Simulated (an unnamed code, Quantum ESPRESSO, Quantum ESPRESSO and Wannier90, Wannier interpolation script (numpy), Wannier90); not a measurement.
## free-standing triangular W monolayer, spacing 2.74 A: intrinsic spin Hall effect

How well does free-standing triangular W monolayer, spacing 2.74 A turn a charge current into a spin current?

Method: PBE, plane waves, spinors with spin–orbit coupling; Wannier interpolation, in Quantum ESPRESSO and Wannier90.

### Step 1. The starting structure

The cell holds 1 atom: 1 W. Its edges and angles: a = 2.740 Å, b = 2.740 Å, c = 14.000 Å, α = 90.0°, β = 90.0°, γ = 120.0°. model lattice. Vacuum lies along c.

 

### Step 2. SCF on spinors

Anomalous and spin Hall currents need spin–orbit coupling here, so the states are spinors from the start. The run fixes the density and the energy scale for the windows of the Wannier step. With the coupling on, the direction of the moments lowers the symmetry and decides which components may be finite.

Starting order: parallel moments, majority spin along (0.00, 0.00, 1.00).

Input file scf.in:

```
&control
  calculation = 'scf', prefix = 'w', outdir = './tmp', pseudo_dir = './pseudo'
/
&system
  ibrav = 0, nat = 1, ntyp = 1
  ecutwfc = 63
  occupations = 'smearing', smearing = 'fd', degauss = 0.003675
  nbnd = 29
  noncolin = .true., lspinorb = .true.
  starting_magnetization(1) = 0.107, angle1(1) = 0.0000, angle2(1) = 0.0000
/
&electrons
  conv_thr = 1e-09, mixing_beta = 0.7, mixing_mode = 'TF', electron_maxstep = 100
/
CELL_PARAMETERS angstrom
 2.74000000 0.00000000 0.00000000
 -1.37000000 2.37291000 0.00000000
 0.00000000 0.00000000 14.00000000
ATOMIC_SPECIES
 W 1.0 W.upf
ATOMIC_POSITIONS crystal
 W 0.00000000 0.00000000 0.50000000
K_POINTS automatic
 9 9 1 0 0 0
```

The run is started by

```sh
$ OMP_NUM_THREADS=1 mpirun -n 2 pw.x -nk 2 -in scf.in > scf.out
```

What it wrote:

```text
[excerpt: banner, timings and solver notes left out]
Program PWSCF v.7.5 starts
     bravais-lattice index     =            0
     lattice parameter (alat)  =       5.1778  a.u.
     unit-cell volume          =     614.2660 (a.u.)^3
     number of atoms/cell      =            1
     number of atomic types    =            1
     number of electrons       =        14.00
     number of Kohn-Sham states=           29
     kinetic-energy cutoff     =      63.0000  Ry
     charge density cutoff     =     252.0000  Ry
     scf convergence threshold =      1.0E-09
     mixing beta               =       0.7000
     number of iterations used =            8  TF        mixing
     Exchange-correlation= PBE
                           (   1   4   3   4   0   0   0)
     Noncollinear calculation with spin-orbit
     celldm(1)=   5.177850  celldm(2)=   0.000000  celldm(3)=   0.000000
     celldm(4)=   0.000000  celldm(5)=   0.000000  celldm(6)=   0.000000
     crystal axes: (cart. coord. in units of alat)
               a(1) = (   1.000000   0.000000   0.000000 )
               a(2) = (  -0.500000   0.866026   0.000000 )
               a(3) = (   0.000000   0.000000   5.109489 )
     reciprocal axes: (cart. coord. in units 2 pi/alat)
               b(1) = (  1.000000  0.577350 -0.000000 )
               b(2) = (  0.000000  1.154700  0.000000 )
               b(3) = (  0.000000 -0.000000  0.195714 )
     PseudoPot. # 1 for W  read from file:
     ./pseudo/W.upf
     Pseudo is Norm-conserving + core correction, Zval = 14.0
     Generated using ONCVPSP code by D. R. Hamann
     atomic species   valence    mass     pseudopotential
     W                14.00     1.00000     W ( 1.00)
     24 Sym. Ops., with inversion, found
   Cartesian axes
     site n.     atom                  positions (alat units)
         1        W      tau(   1) = (   0.0000000   0.0000000   2.5547445  )
     number of k points=    12  Fermi-Dirac smearing, width (Ry)=  0.0037
                       cart. coord. in units 2pi/alat
        k(    1) = (   0.0000000   0.0000000   0.0000000), wk =   0.0123457
        k(    2) = (   0.0000000   0.1283000   0.0000000), wk =   0.0740741
        k(    3) = (   0.0000000   0.2566001   0.0000000), wk =   0.0740741
        k(    4) = (   0.0000000   0.3849001   0.0000000), wk =   0.0740741
        k(    5) = (   0.0000000   0.5132002   0.0000000), wk =   0.0740741
        k(    6) = (   0.1111111   0.1924501   0.0000000), wk =   0.0740741
        k(    7) = (   0.1111111   0.3207501   0.0000000), wk =   0.1481481
        k(    8) = (   0.1111111   0.4490501   0.0000000), wk =   0.1481481
[... cut ...]
          k = 0.1111 0.5774 0.0000 (  5148 PWs)   bands (ev):
   -74.0303 -74.0287 -45.5633 -45.5631 -36.1308 -36.1308 -35.5626 -35.5624
    -4.3136  -4.3118  -2.7195  -2.7169   0.5685   0.5749   1.1715   1.1716
     1.5393   1.5408   6.4471   6.4488   7.3137   7.3192   9.0939   9.0972
    10.3843  10.3872  10.6853  10.6877  11.4275
          k = 0.2222 0.3849 0.0000 (  5177 PWs)   bands (ev):
   -74.0457 -74.0441 -45.5247 -45.5245 -35.9739 -35.9736 -35.5983 -35.5982
    -2.5293  -2.5275  -2.3177  -2.3176  -2.0919  -2.0914   0.1160   0.1227
     0.8919   0.8932   5.4952   5.4965   6.2774   6.2815   8.2337   8.2357
     9.6535   9.6561   9.8293   9.8306  11.5955
          k = 0.2222 0.5132 0.0000 (  5179 PWs)   bands (ev):
   -74.0258 -74.0242 -45.5710 -45.5708 -36.0419 -36.0416 -35.7109 -35.7104
    -2.8551  -2.8533  -2.2206  -2.2181  -0.4815  -0.4802  -0.0548  -0.0538
     0.8443   0.8519   7.3469   7.3487   8.0368   8.0417   8.8757   8.8789
    10.5928  10.5947  11.1922  11.1949  11.5488
          k = 0.3333 0.5774 0.0000 (  5172 PWs)   bands (ev):
   -74.0189 -74.0173 -45.5859 -45.5858 -35.9796 -35.9781 -35.8442 -35.8425
    -1.5308  -1.5284  -1.4920  -1.4902  -1.4762  -1.4758  -1.0184  -1.0180
     1.0089   1.0171   7.6503   7.6533   8.9939   8.9969   9.3383   9.3422
     9.5967   9.5978  11.9670  11.9703  12.0422
     the Fermi energy is    -0.4036 ev
!    total energy              =    -151.78718958 Ry
     estimated scf accuracy    <          7.5E-10 Ry
     smearing contrib. (-TS)   =      -0.00147405 Ry
     internal energy E=F+TS    =    -151.78571552 Ry
     The total energy is F=E-TS. E is the sum of the following terms:
     one-electron contribution =    -379.68230236 Ry
     hartree contribution      =     186.49660868 Ry
     xc contribution           =     -32.98106668 Ry
     ewald contribution        =      74.38104484 Ry
     total magnetization       =     0.00    -0.00    -0.01 Bohr mag/cell
     absolute magnetization    =     0.01 Bohr mag/cell
     convergence has been achieved in  37 iterations
     XML data file, charge density, pseudopotentials, collected wavefunctions
     Called by init_run:
     Called by electrons:
     Called by c_bands:
     Called by *egterg:
     Called by h_psi:
                                        0.00s GPU  (    1108 calls)
     General routines
     Parallel routines
=------------------------------------------------------------------------------=
   JOB DONE.
=------------------------------------------------------------------------------=
=------------------------------------------------------------------------------=
   JOB DONE.
=------------------------------------------------------------------------------=
```

Elapsed: 2 min, on 2 MPI ranks of Arm Neoverse V2, shared host; 4.1 min of CPU time.

Numbers from this step:

```
Fermi energy           : -0.4036 eV
magnetization          : 0, 0, -0.01 μB
absolute magnetization : 0.01 μB
```

Spin moment in the sphere by atom:

| atom | x (μB) | y (μB) | z (μB) | size |
| --- | --- | --- | --- | --- |
| W1 | 0.0000 | 0.0000 | -0.0029 | 0.0029 |

The moments are lost.

### Step 3. States along a path

A path that lies mostly off the mesh serves as the test of the interpolation.

Input file bands.in:

```
&control
  calculation = 'bands', prefix = 'w', outdir = './tmp', pseudo_dir = './pseudo', verbosity = 'low'
/
&system
  ibrav = 0, nat = 1, ntyp = 1
  ecutwfc = 63
  occupations = 'smearing', smearing = 'fd', degauss = 0.003675
  nbnd = 29
  noncolin = .true., lspinorb = .true.
  starting_magnetization(1) = 0.107, angle1(1) = 0.0000, angle2(1) = 0.0000
/
&electrons
  conv_thr = 1e-09, mixing_beta = 0.7, mixing_mode = 'TF', electron_maxstep = 100, diago_full_acc = .true.
/
CELL_PARAMETERS angstrom
 2.74000000 0.00000000 0.00000000
 -1.37000000 2.37291000 0.00000000
 0.00000000 0.00000000 14.00000000
ATOMIC_SPECIES
 W 1.0 W.upf
ATOMIC_POSITIONS crystal
 W 0.00000000 0.00000000 0.50000000
K_POINTS crystal_b
4
 0.00000000 0.00000000 0.00000000 10
 0.49999997 0.00000004 0.00000000 10
 0.33333331 0.33333340 0.00000000 10
 0.00000000 0.00000000 0.00000000 10
```

The run is started by

```sh
$ OMP_NUM_THREADS=1 mpirun -n 2 pw.x -nk 2 -in bands.in > bands.out
```

What it wrote:

```text
[excerpt: banner, timings and solver notes left out]
[banner, memory and clock lines left out]
     bravais-lattice index     =            0
     lattice parameter (alat)  =       5.1778  a.u.
     unit-cell volume          =     614.2660 (a.u.)^3
     number of atoms/cell      =            1
     number of atomic types    =            1
     number of electrons       =        14.00
     number of Kohn-Sham states=           29
     kinetic-energy cutoff     =      63.0000  Ry
     charge density cutoff     =     252.0000  Ry
     Exchange-correlation= PBE
[...]
-0.0615  -0.0602   2.8777   2.8801   3.3002   3.3027   4.5202   4.5221
     5.4086   5.4108   6.2844   6.2858   8.7891
          k = 0.0000 0.0000 0.0000 (  5239 PWs)   bands (ev):
   -74.1502 -74.1487 -45.2799 -45.2796 -35.6458 -35.6443 -34.9167 -34.9153
    -7.0617  -7.0595  -1.9758  -1.9688  -0.7687  -0.7671  -0.0884  -0.0867
     0.0270   0.0319   2.8892   2.8915   3.3367   3.3390   4.4359   4.4377
     5.2489   5.2510   6.2032   6.2046   8.6463
     XML data file, pseudopotentials, collected wavefunctions
                                        0.00s GPU  (    1546 calls)
                                        0.00s GPU  (    1546 calls)
```

Wall time 89 s (2 MPI ranks).

### Step 4. Non-self-consistent run

This interface needs every point of a uniform mesh, without symmetry, and many empty states for the outer window.

Input file nscf.in:

```
&control
  calculation = 'nscf', prefix = 'w', outdir = './tmp', pseudo_dir = './pseudo', verbosity = 'low'
/
&system
  ibrav = 0, nat = 1, ntyp = 1
  ecutwfc = 63
  occupations = 'smearing', smearing = 'fd', degauss = 0.003675
  nbnd = 89
  noncolin = .true., lspinorb = .true.
  starting_magnetization(1) = 0.107, angle1(1) = 0.0000, angle2(1) = 0.0000
  nosym = .true., noinv = .true.
/
&electrons
  conv_thr = 1e-09, mixing_beta = 0.7, mixing_mode = 'TF', electron_maxstep = 100, diago_full_acc = .true.
/
CELL_PARAMETERS angstrom
 2.74000000 0.00000000 0.00000000
 -1.37000000 2.37291000 0.00000000
 0.00000000 0.00000000 14.00000000
ATOMIC_SPECIES
 W 1.0 W.upf
ATOMIC_POSITIONS crystal
 W 0.00000000 0.00000000 0.50000000
K_POINTS crystal
36
 0.0000000000 0.0000000000 0.0000000000 0.02777778
 0.0000000000 0.1666666667 0.0000000000 0.02777778
 0.0000000000 0.3333333333 0.0000000000 0.02777778
 ... (the rest of the uniform mesh)
```

The run is started by

```sh
$ OMP_NUM_THREADS=1 mpirun -n 2 pw.x -nk 2 -in nscf.in > nscf.out
```

What it wrote:

```text
[excerpt: banner, timings and solver notes left out]
[banner, memory and clock lines left out]
     bravais-lattice index     =            0
     lattice parameter (alat)  =       5.1778  a.u.
     unit-cell volume          =     614.2660 (a.u.)^3
     number of atoms/cell      =            1
     number of atomic types    =            1
     number of electrons       =        14.00
     number of Kohn-Sham states=           89
     kinetic-energy cutoff     =      63.0000  Ry
     charge density cutoff     =     252.0000  Ry
[...]
22.0503  22.0529  22.8480  22.8503  23.0171  23.0193  23.5144  23.5163
    25.2802  25.2821  25.5267  25.5287  25.8839  25.8859  26.4038  26.4069
    27.8130  27.8158  28.5747  28.5774  29.4069  29.4095  29.9803  29.9848
    30.0130  30.0157  31.3820  31.3838  31.4159  31.4166  31.7796  31.7798
    32.3377
     the Fermi energy is    -0.3163 ev
     (compare with:    -0.4036 eV, computed in scf)
     XML data file, pseudopotentials, collected wavefunctions
                                        0.00s GPU  (    1849 calls)
                                        0.00s GPU  (    1849 calls)
```

Elapsed: 6.7 min, on 2 MPI ranks.

### Step 5. Overlaps, projections and spin matrices

Overlaps between neighbouring points give spreads and the position operator; the spin matrices serve the spin current.

Input file pw2wan.in:

```
&inputpp
  outdir = './tmp', prefix = 'w', seedname = 'w'
  write_mmn = .true., write_amn = .true., write_spn = .true., spn_formatted = .true.
/
```

The run is started by

```sh
$ OMP_NUM_THREADS=1 mpirun -n 2 pw2wannier90.x -in pw2wan.in > pw2wannier90.out
```

What it wrote:

```text
[excerpt: banner, timings and solver notes left out]
[banner, memory and clock lines left out]
     Reading nscf_save data
     ./tmp/w.save/
     IMPORTANT: XC functional enforced from input :
     Exchange-correlation= PBE
                           (   1   4   3   4   0   0   0)
     Any further DFT definition will be discarded
     Please, verify this is what you really want
     Reading collected, re-writing distributed wavefunctions
      Spin CASE ( non-collinear )
  Wannier mode is: standalone
  -----------------
  *** Reading nnkp
  -----------------
[...]
0.000000    0.000000    2.554745  1  1  1    1.000000
[... cut ...]
  *** Compute  A projections
  Number of local k points =       36
  AMN calculated
  ---------------
  *** Compute  M
  ---------------
  Number of local k points =       36
  MMN calculated
  ------------------
  *** Compute  Spin
  ------------------
  Number of local k points =       36
  SPIN calculated
  *** Orbital terms are not computed
  *** SHC terms are not computed
  ----------------
  *** Write bands
  ----------------
  *** Plot info is not printed
  *** Parity info is not printed
  ------------
  *** Stop pp
  ------------
     Internal routines:
     Internal routines:
```

The job ended after 42 s (2 MPI ranks).

### Step 6. Wannier90

The subspace is chosen for smoothness across the zone with the frozen states kept; with no localisation steps the functions are the projections of the trial orbitals on that subspace.

Input file w.win:

```
num_wann = 18
num_bands = 81
exclude_bands = 1-8
dis_win_max = 30.81
dis_froz_max = 2.6
dis_num_iter = 100
dis_conv_tol = 1e-7
dis_mix_ratio = 0.8
num_iter = 0
conv_tol = 1e-6
conv_window = 4
num_print_cycles = 50
guiding_centres = true
spinors = true
spn_formatted = true
write_u_matrices = true
begin projections
f=0.000000,0.000000,0.500000:s;p;d
end projections
begin unit_cell_cart
ang
 2.74000000 0.00000000 0.00000000
 -1.37000000 2.37291000 0.00000000
 0.00000000 0.00000000 14.00000000
end unit_cell_cart
begin atoms_frac
W 0.00000000 0.00000000 0.50000000
end atoms_frac
mp_grid = 6 6 1
begin kpoints
 0.0000000000 0.0000000000 0.0000000000
 0.0000000000 0.1666666667 0.0000000000
 0.0000000000 0.3333333333 0.0000000000
 ... (the rest of the uniform mesh)
end kpoints
```

The run is started by

```sh
$ OMP_NUM_THREADS=1 mpirun -n 2 wannier90.x w > wannier90.out
```

What it wrote:

```text
[excerpt: banners, tables of k-points and intermediate centres left out]
                                    SYSTEM
                                    ------
                              Lattice Vectors (Ang)
                    a_1     2.740000   0.000000   0.000000
                    a_2    -1.370000   2.372910   0.000000
                    a_3     0.000000   0.000000  14.000000
                   Unit Cell Volume:      91.02483  (Ang^3)
                        Reciprocal-Space Vectors (Ang^-1)
                    b_1     2.293133   1.323941  -0.000000
                    b_2     0.000000   2.647882   0.000000
                    b_3     0.000000  -0.000000   0.448799
 *----------------------------------------------------------------------------*
 |   Site       Fractional Coordinate          Cartesian Coordinate (Ang)     |
 +----------------------------------------------------------------------------+
 | w    1   0.00000   0.00000   0.50000   |    0.00000   0.00000   7.00000    |
 *----------------------------------------------------------------------------*
                                ------------
                                K-POINT GRID
                                ------------
[... cut ...]
 Final State
  WF centre and spread    1  ( -0.000000,  0.000000,  7.000000 )     2.29430600
  WF centre and spread    2  ( -0.000000, -0.000000,  7.000000 )     2.29427645
  WF centre and spread    3  (  0.000000, -0.000000,  7.000000 )     2.55170526
  WF centre and spread    4  (  0.000000,  0.000000,  7.000000 )     2.55158302
  WF centre and spread    5  ( -0.000000,  0.000000,  7.000000 )     2.79944374
  WF centre and spread    6  ( -0.000000,  0.000000,  7.000000 )     2.79941458
  WF centre and spread    7  ( -0.000000,  0.000000,  7.000000 )     2.79945422
  WF centre and spread    8  ( -0.000000, -0.000000,  7.000000 )     2.79942503
  WF centre and spread    9  ( -0.000000,  0.000000,  7.000000 )     1.32027251
  WF centre and spread   10  ( -0.000000, -0.000000,  7.000000 )     1.32004459
  WF centre and spread   11  (  0.000000, -0.000000,  7.000000 )     1.30768274
  WF centre and spread   12  ( -0.000000,  0.000000,  7.000000 )     1.30784068
  WF centre and spread   13  (  0.000000, -0.000000,  7.000000 )     1.30768283
  WF centre and spread   14  (  0.000000,  0.000000,  7.000000 )     1.30784078
  WF centre and spread   15  ( -0.000000,  0.000000,  7.000000 )     1.02236743
  WF centre and spread   16  ( -0.000000, -0.000000,  7.000000 )     1.02240430
  WF centre and spread   17  ( -0.000000,  0.000000,  7.000000 )     1.02236765
  WF centre and spread   18  (  0.000000, -0.000000,  7.000000 )     1.02240452
  Sum of centres and spreads ( -0.000000,  0.000000,126.000000 )    32.85051633
         Spreads (Ang^2)       Omega I      =    19.679984474
        ================       Omega D      =     0.001026003
                               Omega OD     =    13.169505855
    Final Spread (Ang^2)       Omega Total  =    32.850516332
 Writing checkpoint file w.chk... done
 *---------------------------------------------------------------------------*
 |                               PLOTTING                                    |
 *---------------------------------------------------------------------------*
 *===========================================================================*
 *===========================================================================*
 All done: wannier90 exiting
```

Hardware: 2 MPI ranks.

Wannier90's subspace iteration was stopped at its cap, which is common practice; the check of the interpolation is the first test of the model.

This step gave:

```yaml
gauge_invariant_spread: 19.68 Å²
diagonal_spread: 0.001026 Å²
off_diagonal_spread: 13.17 Å²
total_spread: 32.85 Å²
```

[end of part 1 of 2]

[Logs and program files are shortened in this print: banners, set-up blocks, solver, clock and traceback lines can be left out without a mark of their own.]

[Logs are printed without paths, hosts, clocks, repeated set-up lines and the standing remarks that a program may print on its own settings, such as how far it seeks lower states.]

[Hosts, paths, dates, database ids (printed as entryN), source tags and the programs' standing remarks are cut or masked in the printed files.]

[Where a cell is said to come from a database of computed structures, the database is the Materials Project.]

[Lattice constants of own cells that a recipe calls measured were typed without a cited source.]
